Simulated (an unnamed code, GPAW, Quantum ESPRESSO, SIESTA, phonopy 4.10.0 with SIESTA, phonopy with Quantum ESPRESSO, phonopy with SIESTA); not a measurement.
# AgC (Fm-3m): bases and programs for finite displacements, part 2 of 2

Wanted: supercells of AgC (Fm-3m) of one size, with several sources of forces.

Quantum ESPRESSO 7.5; DFT PBE, plane waves, GBRV ultrasoft pseudopotentials (first level; the others are named where they enter).

So far, highest frequency (cm⁻¹): step 5 (from forces to phonons, Quantum ESPRESSO PBE (own cell)) 266.

The structure was built from a prototype and need not be the compound's stable phase.

**7. Force constants by phonopy, SIESTA PBE DZ**

Level of this step: DFT PBE, numerical atomic orbitals (DZ), PseudoDojo norm-conserving pseudopotentials converted to PSML (phonopy 4.10.0 with SIESTA).

phonons.py

```python
import numpy as np
import phonopy

ph = phonopy.load('phonopy_disp.yaml', produce_fc=False, is_nac=False)
f = np.load('forces.npy')
ph.forces = f - f.mean(axis=1, keepdims=True)
ph.produce_force_constants()
ph.symmetrize_force_constants()
ph.run_mesh([2, 2, 2], is_gamma_center=True)
for q, w, x in zip(ph.mesh.qpoints, ph.mesh.weights, ph.mesh.frequencies):
    print('q', np.round(q, 4), 'weight', w, 'THz', np.round(x, 3))
ph.run_mesh([15, 15, 15], is_gamma_center=True)
ph.run_thermal_properties(temperatures=[100, 300], cutoff_frequency=0.05)
for t, F, S, C in zip(*ph.thermal_properties.thermal_properties):
    print(f'T {t:.0f} K  F {F:.3f} kJ/mol  S {S:.3f} J/K/mol  Cv {C:.3f} J/K/mol')
```

The run is started by

```sh
python phonons.py
```

Log:

```text
q [0. 0. 0.] weight 1 THz [-0.    -0.     0.     8.317  8.317  8.317]
q [-0.5  0.   0. ] weight 4 THz [4.153 4.153 5.193 8.836 8.836 9.453]
q [-0.5 -0.5  0. ] weight 3 THz [2.049 2.049 2.617 8.154 8.697 8.697]
T 100 K  F 6.706 kJ/mol  S 17.525 J/K/mol  Cv 26.538 J/K/mol
T 300 K  F -1.352 kJ/mol  S 58.988 J/K/mol  Cv 45.527 J/K/mol
```

Numbers from this step:

| Item | Value |
| --- | --- |
| share of modes beyond 3i cm⁻¹ on the dense interpolated mesh | 0 |
| mean frequency | 203.9 cm⁻¹ |
| Debye temperature (second moment) | 413 K |
| logarithmic mean frequency | 181.7 cm⁻¹ |
| lowest frequency on the path | 0 cm⁻¹ |
| highest optical zone-centre mode (no LO-TO term) | 277.4 cm⁻¹ |
| lowest optical zone-centre mode | 277.4 cm⁻¹ |
| lowest mode on the q mesh (acoustic ones at the zone centre apart) | 68.33 cm⁻¹ |
| zero-point energy per atom | 37.93 meV |
| heat capacity at 300 K | 22.77 J/(mol atoms K) |
| vibrational entropy at 300 K | 29.51 J/(mol atoms K) |

No LO-TO term; unit eigenvectors of the mass-weighted matrix. The modes at Γ (shares of kinetic energy by element, %):

```
mode  frequency (cm⁻¹)  symmetry  Ag %  C %
   1               0.0       T1u    90   10
   2               0.0       T1u    90   10
   3               0.0       T1u    90   10
   4             277.4       T1u    10   90
   5             277.4       T1u    10   90
   6             277.4       T1u    10   90
```

Frequencies (cm⁻¹) at each irreducible wavevector; negative means imaginary. Frequencies by wavevector:

```
q (fractions)  star  mode 1  mode 2  mode 3  mode 4  mode 5  mode 6
        0 0 0     1       0       0       0   277.4   277.4   277.4
     -0.5 0 0     4   138.5   138.5   173.2   294.7   294.7   315.3
  -0.5 -0.5 0     3   68.33   68.33    87.3     272   290.1   290.1
```

Phonopy, no LO-TO term. The phonon branches at the labelled points (cm⁻¹):

```
    point  branch 1  branch 2  branch 3  branch 4  branch 5  branch 6
        Γ         0         0         0       277       277       277
  halfway        66        66       152       257       298       298
        X        68        68        87       272       290       290
  halfway        82        88        96       275       289       291
        U       109       109       124       285       286       293
jump to K       109       109       124       285       286       293
  halfway        83       121       144       278       290       304
        Γ         0         0         0       277       277       277
  halfway        97        97       122       286       286       297
        L       138       138       173       295       295       315
  halfway       128       128       153       288       292       302
        W       105       105       137       283       290       290
  halfway        84       101       107       278       287       293
        X        68        68        87       272       290       290
```

The phonon branches as a text plot (rows in cm⁻¹):

```
    309 |                    ****             ********
    296 |    **********************        **********************
    282 |****           **********************        *********
    269 |  ***    ******                                       **
    256 |     ****
    243 |
    230 |
    217 |
    204 |
    190 |
    177 |                                        **
    164 |                    **                **  ***
    151 |      ***          *  *              *       *
    138 |     *           ** ** *            *  ****** *****
    125 |    *    *      ****  ***          * **      **    *
    112 |          *     *****   **          *         *** ***
     99 |   *       *  ***    **           **             *****
     85 |            ****       * **      **                 ****
     72 |      *********         * *     **                    **
     59 |  *  *                   * *
     46 |   **                     **   **
     33 | **                        *** *
     20 | *                          **
      7 |*                             *
         Γ           X  U|K            Γ         L        W     X
```

The phonon density of states has structure finer than the step of the table below, so its rows give means over 10 cm⁻¹, whole bins alone (the curve runs from -10 to 335 cm⁻¹). Peaks (cm⁻¹: height): Ag 133.0: 0.0466, 154.7: 0.0327, 293.4: 0.0134; C 293.4: 0.137.

Phonopy on the run's constants, 21x21x21 mesh, Gaussian sigma 2.5 cm-1. The phonon density of states by wavenumber; means over each step; values in 1/cm⁻¹/cell:

```
wavenumber (cm⁻¹)       Ag        C
                0   2.6e-5        0
               10   4.3e-5   3.4e-6
               20   3.5e-4   4.1e-5
               30   7.6e-4   8.1e-5
               40  0.00133   1.4e-4
               50  0.00237   2.5e-4
               60  0.00406   4.3e-4
               70  0.00987  0.00127
               80   0.0158  0.00214
               90   0.0196  0.00289
              100   0.0256  0.00444
              110   0.0354  0.00649
              120   0.0351  0.00441
              130   0.0421  0.00281
              140   0.0273  0.00168
              150   0.0250  0.00166
              160   0.0213   7.7e-4
              170  0.00418   8.0e-5
              180   1.0e-4   7.0e-7
              190        0        0
              200        0        0
              210        0        0
              220        0        0
              230        0        0
              240        0        0
              250   1.6e-5   1.9e-4
              260   6.3e-4  0.00538
              270  0.00328   0.0193
              280  0.00598   0.0495
              290   0.0104    0.101
              300  0.00780   0.0731
              310  0.00145   0.0207
              320   8.7e-6   7.5e-4
```

Harmonic thermodynamic functions per atom, summed by phonopy over a mesh off the zone centre; melting is ignored. Thermodynamic functions:

```
T (K)  F_vib (meV/atom)  S (J/mol-atom/K)  C_V (J/mol-atom/K)
    0             37.93                 0                   0
   50              37.6              2.39                5.57
  100             34.75             8.774               13.27
  200              19.2             20.69                20.5
  300             -7.04             29.51               22.77
  400            -41.24              36.2               23.68
  500            -81.62             41.54               24.12
  600              -127             45.96               24.36
  700            -176.7             49.73               24.52
  800            -229.9             53.01               24.61
  900            -286.4             55.91               24.68
 1000            -345.7             58.51               24.73
```

The highest mode goes from 266 cm⁻¹ in the first level to 315 cm⁻¹ in the same cell. The imaginary modes of the first level are gone.

**8. Side by side: Quantum ESPRESSO PBE GBRV ultrasoft 45 (own cell) and SIESTA PBE DZ**

Modes are matched by rank at each shared wavevector, so modes of unlike symmetry can be paired where their order differs.

Numbers from this step:

```
root-mean-square difference             : 71.02 cm⁻¹
largest difference                      : 139.7 cm⁻¹
root-mean-square difference on the path : 59.6 cm⁻¹
largest difference on the path          : 139.7 cm⁻¹
```

The 12 of 15 modes that differ most. Frequencies side by side:

```
q (reciprocal lattice)  mode  Quantum ESPRESSO PBE GBRV ultrasoft 45 (own cell) (cm⁻¹)  SIESTA PBE DZ (cm⁻¹)
                 0 0 0     4                                                     177.4                 277.4
                 0 0 0     5                                                     177.4                 277.4
                 0 0 0     6                                                     177.4                 277.4
              -0.5 0 0     3                                                     142.7                 173.2
              -0.5 0 0     4                                                       227                 294.7
              -0.5 0 0     5                                                       227                 294.7
              -0.5 0 0     6                                                     266.3                 315.3
           -0.5 -0.5 0     1                                                    -71.36                 68.33
           -0.5 -0.5 0     3                                                     49.65                  87.3
           -0.5 -0.5 0     4                                                     217.4                   272
           -0.5 -0.5 0     5                                                     227.4                 290.1
           -0.5 -0.5 0     6                                                     227.4                 290.1
```

Lines: Quantum ESPRESSO PBE GBRV ultrasoft 45 (own cell). Phonon branches along the path, in cm⁻¹:

```
  point  branch 1  branch 2  branch 3  branch 4  branch 5  branch 6
      Γ         0         0         0       177       177       177
halfway        61        61       101       190       220       220
      X       -71        50        50       217       228       228
halfway       -53        60        67       220       227       231
      U        47        81        96       225       228       238
      K        47        81        96       225       228       238
halfway        75        98       117       199       225       229
      Γ         0         0         0       177       177       177
halfway        84        84       103       203       203       225
      L       116       116       143       227       227       266
halfway        97        98       120       225       230       251
      W        63        63       104       230       232       232
halfway       -32        61        82       223       229       231
      X       -71        50        50       217       228       228
```

The same for SIESTA PBE DZ:

```
point  branch 1  branch 2  branch 3  branch 4  branch 5  branch 6
    Γ         0         0         0       277       277       277
    X        68        68        87       272       290       290
    U       109       109       124       285       286       293
    K       109       109       124       285       286       293
    Γ         0         0         0       277       277       277
    L       138       138       173       295       295       315
    W       105       105       137       283       290       290
    X        68        68        87       272       290       290
```

The first set of phonon branches as a text plot (rows in cm⁻¹):

```
    307 |
    291 |
    275 |
    259 |                                      ********
    243 |                *******             **        ***
    227 |      **************  ***          *  ******************
    211 |    **  ******      *** **        ****                 *
    194 |   *  **               *****    ***
    178 |******                    *******
    162 |
    146 |                                       ****
    130 |                    ***              **    **
    114 |                 ***   *            * ****** ****
     98 |    ****        **********         ***      **   ***
     82 |   *           **  *******       ***          **    **
     66 |      ****    ** **     * *      **             *******
     49 |  * **    ****           ***    *                  *  **
     33 | ***     *      *          *** *
     17 | *                          **
      1 |*                             *                     *
    -15 |
    -31 |               *
    -47 |          *   *                                      *
    -63 |           ***                                        **
         Γ           X   K             Γ         L        W     X
```

Differences on the mesh leave out the acoustic modes at Γ and count each listed wavevector once.

The largest difference on the solved modes is 139.7 cm⁻¹, 52 % of the first level's highest frequency, between 71i and 68 cm⁻¹ as paired by rank.

**9. Forces on displaced supercells, GPAW PBE dzp**

Atomic orbitals (dzp) on a grid make a smaller and less complete basis than plane waves.

This step: DFT PBE, scalar-relativistic, numerical atomic orbitals (dzp), GPAW PAW setups (GPAW 26.7.0).

forces.py

```python
import os
import numpy as np
from ase.io import read, write
from gpaw import GPAW, FermiDirac
from glob import glob
from ase.parallel import parprint, world

def calculator(label):
    return GPAW(mode='lcao', basis='dzp', h=0.14, xc='PBE', kpts={'size': (7, 7, 7), 'gamma': True},
                occupations=FermiDirac(0.1), convergence={'density': 1e-7}, maxiter=200, txt=label + '.txt')

forces = []
for name in sorted(glob('POSCAR-*')):
    atoms = read(name, format='vasp')
    atoms.calc = calculator(name.replace('POSCAR', 'disp'))
    forces.append(atoms.get_forces())
    parprint(name, 'energy', round(atoms.get_potential_energy(), 6), 'eV  largest force', round(float(abs(forces[-1]).max()), 5), 'eV/A', flush=True)
if world.rank == 0:
    np.save('forces.npy', np.array(forces))
```

POSCAR

```
Ag C 
 1.0000000000000000
     0.0000000000000000    2.3196300000000019    2.3196300000000010
     2.3196300000000005    0.0000000000000000    2.3196300000000010
     2.3196300000000005    2.3196300000000014    0.0000000000000000
 Ag  C  
   1   1
Direct
  0.0000000000000000  0.0000000000000000  0.0000000000000000
  0.5000000000000000  0.5000000000000001  0.5000000000000001
```

displace.py

```python
import phonopy
from phonopy.interface.calculator import read_crystal_structure, write_supercells_with_displacements

cell, info = read_crystal_structure('POSCAR', interface_mode='vasp')
ph = phonopy.Phonopy(cell, supercell_matrix=[2, 2, 2], primitive_matrix='P')
ph.generate_displacements(distance=0.02)
write_supercells_with_displacements('vasp', ph.supercell, ph.supercells_with_displacements)
ph.save('phonopy_disp.yaml')
print(len(ph.supercells_with_displacements), 'displaced supercells of', len(ph.supercell), 'atoms')
```

The run is started by

```sh
python displace.py
mpirun -n 4 gpaw python forces.py
```

Log:

```text
POSCAR-001 energy -57.543162 eV  largest force 0.08014 eV/A
```

The run was cut off at its time limit.

The time allotted to this level ran out, so this level gives no phonons.

**10. The ladder**

Results are set side by side.

No LO-TO term in any row. Ladder, by row:

```
                                            level  volume (Å³/atom)  highest (cm⁻¹)  mean of the real modes (cm⁻¹)  deepest imaginary point, path included (cm⁻¹; 0: none)  zero-point energy (eV/cell)  supercell
Quantum ESPRESSO PBE GBRV ultrasoft 45 (own cell)             12.48           266.3                          158.5                                                   -71.4                            –      2x2x2
                                    SIESTA PBE DZ             12.48           315.3                          203.9                                                       0                      0.07585      2x2x2
```

The highest mode spans 266.3 to 315.3 cm⁻¹ over the rows.

**11. Summary of results**

* space group after relaxation: Fm-3m
* highest optical zone-centre mode (no LO-TO term) (first level): 177.4 cm⁻¹
* lowest mode on the q mesh (acoustic ones at the zone centre apart) (first level): -71.4 cm⁻¹
* highest frequency, Quantum ESPRESSO PBE GBRV ultrasoft 45 (own cell): 266.3 cm⁻¹
* highest frequency, SIESTA PBE DZ: 315.3 cm⁻¹

What this shows: In the first level's cell, SIESTA PBE DZ misses Quantum ESPRESSO PBE GBRV ultrasoft 45 by 27 % of its highest frequency (root mean square). With Quantum ESPRESSO PBE, AgC is unstable, with a mode at 71i cm⁻¹, and its spectrum reaches 266 cm⁻¹. Imaginary modes count as negative numbers here; near zero a small change of the force constants moves a frequency far, so these shares overstate differences in soft modes and another measure could rank the levels otherwise. The levels ran on unlike k meshes (6×6×6 and 7×7×7), which enters the differences in a metal. Where modes are paired by rank, a crossing of modes can hide larger changes than these shares show. No phonons were obtained from GPAW PBE dzp. These are harmonic frequencies at zero temperature: anharmonic shifts and linewidths and thermal expansion are left out. In a metal the frequencies hang on the k mesh and the smearing, most of all near Kohn anomalies. The runs are without spin polarisation, although the cell has an odd electron count or an open d or f shell, so a magnetic state was not tested. The q mesh stands for a supercell only 6.6 Å across, so branches between the solved wavevectors are rough. The structure is a hypothetical one, built on a prototype. The electrons are smeared by 0.1 eV in the forces, which acts like an electron temperature; in a metal or semimetal, modes can move by several per cent with it and with the k mesh.

[Host names and launcher messages were left out of these logs when they were recorded.]

[Logs are printed without paths, hosts, clocks, repeated set-up lines and the standing remarks that a program may print on its own settings, such as how far it seeks lower states.]

[Hosts, paths, dates, database ids (printed as entryN), source tags and the programs' standing remarks are cut or masked in the printed files.]
